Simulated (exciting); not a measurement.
**Electron–core-hole interaction in the Sn L₃ spectrum of SnO2 (Cassiterite)**

How far do the exchange and direct terms reshape the Sn L₃ edge of SnO2 (Cassiterite)?

Main program and level: exciting sodium; X-ray absorption, core-level Bethe-Salpeter equation, exchange and statically screened direct term, Tamm-Dancoff, all-electron LAPW+lo PBE.

### 1. Starting point

It takes space group P4_2/mnm (No. 136, tetragonal). Conventional cell: a = 4.738 Å, b = 4.738 Å, c = 3.187 Å, α = 90.00°, β = 90.00°, γ = 90.00°. Nearest to Sn lie 6 O at 2.05 to 2.06 Å. Nearest to O lie 3 Sn at 2.05 to 2.06 Å. Farther neighbours and most contacts between anions are not listed.

Structure file:

```xyz
6
Lattice="4.7380 0.0000 0.0000 0.0000 4.7380 0.0000 0.0000 0.0000 3.1865" Properties=species:S:1:pos:R:3 pbc="T T T"
Sn    2.3690    2.3690    1.5933
Sn    0.0000    0.0000    0.0000
O     3.8240    0.9140    1.5933
O     3.2830    3.2830    0.0000
O     0.9140    3.8240    1.5933
O     1.4550    1.4550    0.0000
```

Differences between curves are given as r.m.s. difference over r.m.s. height.

### 2. Ground state

The species files are the program's own, with muffin-tin radii set in the input.

The input, input.xml:

```
<input>
  <title>SnO2</title>
  <structure speciespath="." autormt="false" epslat="1.0e-5">
    <crystal>
      <basevect>8.9535223768 0.0000000000 0.0000000000</basevect>
      <basevect>0.0000000000 8.9535223768 0.0000000000</basevect>
      <basevect>0.0000000000 0.0000000000 6.0216122950</basevect>
    </crystal>
    <species speciesfile="Sn.xml" rmt="2.180">
      <atom coord="0.5000000000 0.5000000000 0.5000000000"/>
      <atom coord="0.0000000000 0.0000000000 0.0000000000"/>
    </species>
    <species speciesfile="O.xml" rmt="1.581">
      <atom coord="0.8071000000 0.1929000000 0.5000000000"/>
      <atom coord="0.6929000000 0.6929000000 0.0000000000"/>
      <atom coord="0.1929000000 0.8071000000 0.5000000000"/>
      <atom coord="0.3071000000 0.3071000000 0.0000000000"/>
    </species>
  </structure>
  <groundstate do="fromscratch" xctype="GGA_PBE" ngridk="3 3 5" rgkmax="7" gmaxvr="14" nempty="8" swidth="0.001" maxscl="100" epsengy="1e-5"/>
</input>
```

On the command line:

```sh
$ OMP_NUM_THREADS=1 mpirun -n 2 exciting
```

Numbers of over 12 decimals in the logs are rounded to 6 here.

The log of the run:

```text
EXCITING SODIUM started
********************************************************************************
* Ground-state run starting from atomic densities                              *
********************************************************************************
+ Starting initialization                                                      +
[... lattice and species ...]
 Spin treatment                             :    spin-unpolarised
 Number of Bravais lattice symmetries       :      16
[...]
+ Self-consistent loop stopped                                                 +
 STATE.OUT is written
********************************************************************************
* Groundstate module stopped                                                   *
********************************************************************************
 Total time spent (seconds)                 :       161.78
- CAUTION! Warnings have been written in file WARNING.OUT !                    -
| EXCITING SODIUM stopped                                                      =
[key lines of the parts left out:]
Total energy                               :    -12659.28410687
Fermi energy                               :         0.23739270
```

Run time: 2.7 min. Hardware: 2 MPI ranks of Arm Neoverse N1, shared host.

The warnings file holds hints only, no warning.

The mesh shows a gap of 1.29 eV. Core levels (Dirac, from the valence top):

```tsv
atom	level	energy (eV)
Sn	2s1/2	-4369.9
Sn	2p1/2	-4081.4
Sn	2p3/2	-3850.8
Sn	3s1/2	-838.4
Sn	3p1/2	-721.2
Sn	3p3/2	-679.1
Sn	3d3/2	-472.0
Sn	3d5/2	-463.3
Sn	4s1/2	-127.8
O	1s1/2	-504.3
```

### 3. A richer basis for the empty states

Each species file gets more local orbitals, built from u and its energy derivative at 0.15 Ha and u at 0.9 Ha.

input.xml is that of step 2.

The input, SPECIES.xml, added lines:

```
<lo l="L">  <!-- L = 0, 1, 2 -->
  <wf matchingOrder="0" trialEnergy="0.1500" searchE="false"/>
  <wf matchingOrder="1" trialEnergy="0.1500" searchE="false"/>
  <wf matchingOrder="0" trialEnergy="0.9000" searchE="false"/>
</lo>
```

On the command line:

```sh
$ OMP_NUM_THREADS=1 mpirun -n 2 exciting
```

The log of the run:

```text
EXCITING SODIUM started
********************************************************************************
* Ground-state run starting from atomic densities                              *
********************************************************************************
+ Starting initialization                                                      +
[... lattice and species ...]
 Spin treatment                             :    spin-unpolarised
 Number of Bravais lattice symmetries       :      16
[...]
+ Self-consistent loop stopped                                                 +
 STATE.OUT is written
********************************************************************************
* Groundstate module stopped                                                   *
********************************************************************************
 Total time spent (seconds)                 :       161.52
- CAUTION! Warnings have been written in file WARNING.OUT !                    -
| EXCITING SODIUM stopped                                                      =
[key lines of the parts left out:]
Total energy                               :    -12659.28550550
Fermi energy                               :         0.23791590
```

Wall time 2.7 min (2 MPI ranks).

Against the first ground state the total energy moves by -6 meV an atom and the gap by 0.00 eV.

### 4. Screening, kernels and BSE for Sn atom 1

The absorber has 6 O at 2.05 Å (distorted octahedral, site symmetry mmm).

Edit input.xml of step 3 so:

```diff
@@ -19,3 +19,19 @@
   </structure>
-  <groundstate do="fromscratch" xctype="GGA_PBE" ngridk="3 3 5" rgkmax="7" gmaxvr="14" nempty="8" swidth="0.001" maxscl="100" epsengy="1e-5"/>
+  <groundstate do="skip" xctype="GGA_PBE" ngridk="3 3 5" rgkmax="7" gmaxvr="14" nempty="8" swidth="0.001" maxscl="100" epsengy="1e-5"/>
+  <xs xstype="BSE" ngridk="3 3 5" ngridq="3 3 5" vkloff="0.097 0.273 0.493" rgkmax="7" nempty="30" gqmax="3" lmaxapwwf="5" lmaxemat="3" broad="0.05071" tevout="true">
+    <energywindow intv="141.118 142.735" points="439"/>
+    <screening screentype="full" nempty="52"/>
+    <BSE xas="true" xasspecies="1" xasatom="1" xasedge="L3" bsetype="singlet" nstlxas="1 26"/>
+    <qpointset>
+      <qpoint>0 0 0</qpoint>
+    </qpointset>
+    <plan>
+      <doonly task="xsgeneigvec"/>
+      <doonly task="writepmatxs"/>
+      <doonly task="scrgeneigvec"/>
+      <doonly task="scrwritepmat"/>
+      <doonly task="screen"/>
+      <doonly task="scrcoulint"/>
+    </plan>
+  </xs>
 </input>
```

The input, input.xml for the exchange start (cutoff and plan only):

```
  gqmax="2"
  <plan>
    <doonly task="exccoulint"/>
  </plan>
```

The input, input.xml for the last start (plan only):

```
  <plan>
    <doonly task="bse"/>
  </plan>
```

On the command line:

```sh
$ OMP_NUM_THREADS=1 mpirun -n 2 exciting
$ OMP_NUM_THREADS=1 mpirun -n 2 exciting
$ OMP_NUM_THREADS=2 exciting
```

The log of the run:

```text
| EXCITING SODIUM started for task xsgeneigvec ( 301)                          =
One-shot GS runs for BSE calculations
One-shot GS runs for k+qmt/2 grids
Info(xsgeneigvec): Generating eigenvectors for Q-point      1
Info(xsgeneigvec): Generation of eigenvectors finished
| EXCITING SODIUM started for task writepmatxs ( 320)                          =
Info(writepmatxs): Momentum matrix elements finished
| EXCITING SODIUM started for task scrgeneigvec ( 401)                         =
One-shot GS runs for BSE calculations
One-shot GS runs for k+qmt/2 grids
[...]
Info(setup_bse_block): Setting up RR part of hamiltonian
Info(setup_bse_block): Singlet spin state
Info(bse): Diagonalizing RR Hamiltonian (TDA)
Info(bse): Invoking Lapack routine ZHEEVR
      4680 eigen solutions found in the interval:
         i1=       1 i2=    4680
Info(bse): Writing excition energies and oscillator strengths to text file.
Info(makespectrum_dist): Making spectrum using formula for coupling with time reversed AR basis.
Info(makespectrum_dist): Using formalism for vanishing momentum transfer.
Info(writederived): Writing quantities derived from the macroscopic dielectric function.
Info(bselauncher): Spectrum finished for iqmt=  1
Info(bselauncher): All done for BSE type singlet
```

The job ended after 43 min (2 MPI ranks).

Wall time by task: xsgeneigvec 45 s, writepmatxs 26 s, scrgeneigvec 46 s, scrwritepmat 10 s, screen 11 min, scrcoulint 14 min, exccoulint 14 min, bse 2.5 min.

The Sn L₃ spectrum of Sn atom 1 (energy from the Kohn–Sham onset, core level to the lowest empty state found on the meshes used, 3852.03 eV; the ground-state mesh sets it, and the shifted mesh has its lowest transition 0.83 eV above it; Im ε scaled to the maximum of the singlet run; cut below the end of the band set):

```tsv
E (eV)	isotropic	ε ⊥ c	ε ∥ c
-7.0	0.02	0.03	0.02
-6.5	0.03	0.03	0.02
-6.0	0.03	0.03	0.02
-5.5	0.03	0.03	0.03
-5.0	0.03	0.04	0.03
-4.5	0.04	0.04	0.03
-4.0	0.04	0.05	0.03
-3.5	0.05	0.06	0.04
-3.0	0.06	0.07	0.04
-2.5	0.07	0.09	0.05
-2.0	0.09	0.11	0.06
-1.5	0.12	0.14	0.08
-1.0	0.16	0.19	0.09
-0.5	0.20	0.24	0.12
0.0	0.23	0.27	0.13
0.5	0.23	0.28	0.14
1.0	0.23	0.26	0.15
1.5	0.21	0.24	0.16
2.0	0.21	0.23	0.17
2.5	0.21	0.22	0.18
3.0	0.21	0.21	0.19
3.5	0.21	0.21	0.20
4.0	0.20	0.20	0.20
4.5	0.21	0.20	0.21
5.0	0.22	0.21	0.23
5.5	0.23	0.22	0.25
6.0	0.26	0.25	0.29
6.5	0.31	0.29	0.35
7.0	0.36	0.34	0.41
7.5	0.44	0.41	0.48
8.0	0.54	0.52	0.58
8.5	0.68	0.66	0.71
9.0	0.84	0.83	0.86
9.5	0.97	0.97	0.97
10.0	0.99	1.00	0.98
10.5	0.92	0.93	0.90
11.0	0.82	0.83	0.79
11.5	0.74	0.76	0.71
12.0	0.70	0.72	0.65
12.5	0.67	0.69	0.62
13.0	0.64	0.67	0.59
13.5	0.63	0.65	0.57
14.0	0.62	0.65	0.57
14.5	0.63	0.65	0.58
15.0	0.65	0.67	0.61
15.5	0.66	0.68	0.63
16.0	0.66	0.68	0.64
16.5	0.66	0.68	0.63
17.0	0.67	0.68	0.64
17.5	0.70	0.71	0.68
18.0	0.73	0.74	0.71
18.5	0.76	0.76	0.75
19.0	0.77	0.78	0.77
19.5	0.77	0.77	0.78
20.0	0.75	0.74	0.77
20.5	0.72	0.71	0.75
21.0	0.69	0.68	0.73
21.5	0.66	0.64	0.71
```

Maxima (height): 0.4 eV (0.23), 9.8 eV (1.00) and 19.2 eV (0.78).

The Hamiltonian has 4680 rows. The lowest groups of eigenvalues and the brightest ones, on the scale above (the program counts from the shifted mesh's onset, 0.83 eV higher). Core spinors bring spin-forbidden partners, so dark means forbidden by spin or by symmetry, and the shifted mesh splits states that symmetry would keep together:

```tsv
energy (eV)	states within 10 meV	relative strength
-0.210	4	1.00
0.334	4	0.0025
0.640	4	0.48
1.126	4	0.0082
1.180	4	0.18
1.566	4	0.096
9.531	8	0.38
9.685	8	0.47
9.696	8	0.38
9.735	4	0.61
9.899	8	0.83
```

### 5. Independent particles

Edit input.xml of step 4 so:

```diff
@@ -23,3 +23,3 @@
     <screening screentype="full" nempty="52"/>
-    <BSE xas="true" xasspecies="1" xasatom="1" xasedge="L3" bsetype="singlet" nstlxas="1 26"/>
+    <BSE xas="true" xasspecies="1" xasatom="1" xasedge="L3" bsetype="IP" nstlxas="1 26"/>
     <qpointset>
@@ -28,8 +28,3 @@
     <plan>
-      <doonly task="xsgeneigvec"/>
-      <doonly task="writepmatxs"/>
-      <doonly task="scrgeneigvec"/>
-      <doonly task="scrwritepmat"/>
-      <doonly task="screen"/>
-      <doonly task="scrcoulint"/>
+      <doonly task="bse"/>
     </plan>
```

On the command line:

```sh
$ OMP_NUM_THREADS=2 exciting
```

The log of the run:

```text
| EXCITING SODIUM started for task bse ( 445)                                  =
Info(bselauncher): Init time:    1.195394
Info(bselauncher): Setting up and diagonalizing BSE Hamiltonian.
Info(bselauncher): Using momentum transfer vectors from list :   1 to  1
Info(bselauncher): Distributing qmt-points over   1 processes.
Info(bselauncher): BSE type: IP
Info(bselauncher): Momentum transfer list index: iqmt=  1
Info(bselauncher): Momentum transfer: vqmtl=   0.000   0.000   0.000
Info(bse): Inspecting occupations...
Info(setranges_modxs): Number of non-reduced k-points:       45
[...]
highest unoccupied state:  58
  Opening gap with a scissor of:      0.000/H      0.000/eV
Info(select_transitions): Number of participating transitions:    4680
Info(bse): Selecting transitions...
Info(bse):bsegap (eV):  3852.859198
Info(bse): IP requested, nothing much to do
Info(bse): Writing excition energies and oscillator strengths to text file.
Info(makespectrum_dist): Making spectrum using formula for coupling with time reversed AR basis.
Info(makespectrum_dist): Using formalism for vanishing momentum transfer.
Info(writederived): Writing quantities derived from the macroscopic dielectric function.
Info(bselauncher): Spectrum finished for iqmt=  1
Info(bselauncher): All done for BSE type IP
```

The job ended after 3 s (2 threads).

Maxima (height): 4.4 eV (0.26) and 11.9 eV (0.71). The spectrum differs from the singlet run by 35 % r.m.s. Moving the earlier curve by +2.3 eV leaves 19 %. The highest maximum lies at 11.9 eV (0.71), against 9.8 eV (1.00).

### 6. Exchange alone

Edit input.xml of step 5 so:

```diff
@@ -23,3 +23,3 @@
     <screening screentype="full" nempty="52"/>
-    <BSE xas="true" xasspecies="1" xasatom="1" xasedge="L3" bsetype="IP" nstlxas="1 26"/>
+    <BSE xas="true" xasspecies="1" xasatom="1" xasedge="L3" bsetype="RPA" nstlxas="1 26"/>
     <qpointset>
```

On the command line:

```sh
$ OMP_NUM_THREADS=2 exciting
```

The log of the run:

```text
| EXCITING SODIUM started for task bse ( 445)                                  =
Info(bselauncher): Init time:    1.193066
Info(bselauncher): Setting up and diagonalizing BSE Hamiltonian.
Info(bselauncher): Using momentum transfer vectors from list :   1 to  1
Info(bselauncher): Distributing qmt-points over   1 processes.
Info(bselauncher): BSE type: RPA
Info(bselauncher): Momentum transfer list index: iqmt=  1
Info(bselauncher): Momentum transfer: vqmtl=   0.000   0.000   0.000
Info(bse): Inspecting occupations...
Info(setranges_modxs): Number of non-reduced k-points:       45
[...]
Info(setup_bse_block): Setting up RR part of hamiltonian
Info(setup_bse_block): Using RPA approximation
Info(bse): Diagonalizing RR Hamiltonian (TDA)
Info(bse): Invoking Lapack routine ZHEEVR
      4680 eigen solutions found in the interval:
         i1=       1 i2=    4680
Info(bse): Writing excition energies and oscillator strengths to text file.
Info(makespectrum_dist): Making spectrum using formula for coupling with time reversed AR basis.
Info(makespectrum_dist): Using formalism for vanishing momentum transfer.
Info(writederived): Writing quantities derived from the macroscopic dielectric function.
Info(bselauncher): Spectrum finished for iqmt=  1
Info(bselauncher): All done for BSE type RPA
```

Wall time 2.2 min (2 threads).

Maxima (height): 4.4 eV (0.26) and 11.9 eV (0.71). The spectrum is that of the independent-particle run within 1 %.

### 7. Direct term alone

Edit input.xml of step 6 so:

```diff
@@ -23,3 +23,3 @@
     <screening screentype="full" nempty="52"/>
-    <BSE xas="true" xasspecies="1" xasatom="1" xasedge="L3" bsetype="RPA" nstlxas="1 26"/>
+    <BSE xas="true" xasspecies="1" xasatom="1" xasedge="L3" bsetype="triplet" nstlxas="1 26"/>
     <qpointset>
```

On the command line:

```sh
$ OMP_NUM_THREADS=2 exciting
```

The log of the run:

```text
| EXCITING SODIUM started for task bse ( 445)                                  =
Info(bselauncher): Init time:    1.192893
Info(bselauncher): Setting up and diagonalizing BSE Hamiltonian.
Info(bselauncher): Using momentum transfer vectors from list :   1 to  1
Info(bselauncher): Distributing qmt-points over   1 processes.
Info(bselauncher): BSE type: triplet
Info(bselauncher): Momentum transfer list index: iqmt=  1
Info(bselauncher): Momentum transfer: vqmtl=   0.000   0.000   0.000
Info(bse): Inspecting occupations...
[...]
Info(setup_bse_block): Setting up RR part of hamiltonian
Info(setup_bse_block): Triplet spin state
Info(bse): Diagonalizing RR Hamiltonian (TDA)
Info(bse): Invoking Lapack routine ZHEEVR
      4680 eigen solutions found in the interval:
         i1=       1 i2=    4680
Info(bse): Writing excition energies and oscillator strengths to text file.
Info(makespectrum_dist): Making spectrum using formula for coupling with time reversed AR basis.
Info(makespectrum_dist): Using formalism for vanishing momentum transfer.
Info(writederived): Writing quantities derived from the macroscopic dielectric function.
Info(bselauncher): Spectrum finished for iqmt=  1
Info(bselauncher): All done for BSE type triplet
```

The job ended after 2.1 min (2 threads).

Maxima (height): 0.4 eV (0.23), 9.8 eV (1.00) and 19.2 eV (0.78). The spectrum is that of the singlet run within 1 %.

### 8. Broadening

Changed against the first singlet run: half width (eV) from 1.38 to 4.14.

Edit input.xml of step 7 so:

```diff
@@ -20,6 +20,6 @@
   <groundstate do="skip" xctype="GGA_PBE" ngridk="3 3 5" rgkmax="7" gmaxvr="14" nempty="8" swidth="0.001" maxscl="100" epsengy="1e-5"/>
-  <xs xstype="BSE" ngridk="3 3 5" ngridq="3 3 5" vkloff="0.097 0.273 0.493" rgkmax="7" nempty="30" gqmax="3" lmaxapwwf="5" lmaxemat="3" broad="0.05071" tevout="true">
+  <xs xstype="BSE" ngridk="3 3 5" ngridq="3 3 5" vkloff="0.097 0.273 0.493" rgkmax="7" nempty="30" gqmax="3" lmaxapwwf="5" lmaxemat="3" broad="0.15214" tevout="true">
     <energywindow intv="141.118 142.735" points="439"/>
     <screening screentype="full" nempty="52"/>
-    <BSE xas="true" xasspecies="1" xasatom="1" xasedge="L3" bsetype="triplet" nstlxas="1 26"/>
+    <BSE xas="true" xasspecies="1" xasatom="1" xasedge="L3" bsetype="singlet" nstlxas="1 26"/>
     <qpointset>
```

On the command line:

```sh
$ OMP_NUM_THREADS=2 exciting
```

The log of the run:

```text
| EXCITING SODIUM started for task bse ( 445)                                  =
Info(bselauncher): Init time:    1.209879
Info(bselauncher): Setting up and diagonalizing BSE Hamiltonian.
Info(bselauncher): Using momentum transfer vectors from list :   1 to  1
Info(bselauncher): Distributing qmt-points over   1 processes.
Info(bselauncher): BSE type: singlet
Info(bselauncher): Momentum transfer list index: iqmt=  1
Info(bselauncher): Momentum transfer: vqmtl=   0.000   0.000   0.000
Info(bse): Inspecting occupations...
[...]
Info(setup_bse_block): Setting up RR part of hamiltonian
Info(setup_bse_block): Singlet spin state
Info(bse): Diagonalizing RR Hamiltonian (TDA)
Info(bse): Invoking Lapack routine ZHEEVR
      4680 eigen solutions found in the interval:
         i1=       1 i2=    4680
Info(bse): Writing excition energies and oscillator strengths to text file.
Info(makespectrum_dist): Making spectrum using formula for coupling with time reversed AR basis.
Info(makespectrum_dist): Using formalism for vanishing momentum transfer.
Info(writederived): Writing quantities derived from the macroscopic dielectric function.
Info(bselauncher): Spectrum finished for iqmt=  1
Info(bselauncher): All done for BSE type singlet
```

Run time: 2.3 min. Hardware: 2 threads.

Against the singlet run the r.m.s. difference is 27 %. The highest maximum lies at 11.4 eV (0.58), against 9.8 eV (1.00). Only the width of each line changes; the area stays. A table step wider than the lines misses their tops.

```tsv
E (eV)	first run	this run
-12.0	0.01	0.04
-11.0	0.01	0.04
-10.0	0.02	0.04
-9.0	0.02	0.05
-8.0	0.02	0.06
-7.0	0.02	0.06
-6.0	0.03	0.07
-5.0	0.03	0.08
-4.0	0.04	0.10
-3.0	0.06	0.12
-2.0	0.09	0.14
-1.0	0.16	0.16
0.0	0.23	0.19
1.0	0.23	0.21
2.0	0.21	0.23
3.0	0.21	0.25
4.0	0.20	0.27
5.0	0.22	0.31
6.0	0.26	0.35
7.0	0.36	0.41
8.0	0.54	0.47
9.0	0.84	0.53
10.0	0.99	0.57
11.0	0.82	0.58
12.0	0.70	0.58
13.0	0.64	0.58
14.0	0.62	0.57
15.0	0.65	0.57
16.0	0.66	0.57
17.0	0.67	0.57
18.0	0.73	0.57
19.0	0.77	0.56
20.0	0.75	0.54
21.0	0.69	0.52
```

(Continued in part 2 of 2.)

[Banner, clock and machine lines of the logs are left out without a mark of their own.]

[Logs are printed without paths, hosts, clocks, repeated set-up lines and the standing remarks that a program may print on its own settings, such as how far it seeks lower states.]

[Hosts, paths, dates, database ids (printed as entryN), source tags and the programs' standing remarks are cut or masked in the printed files.]
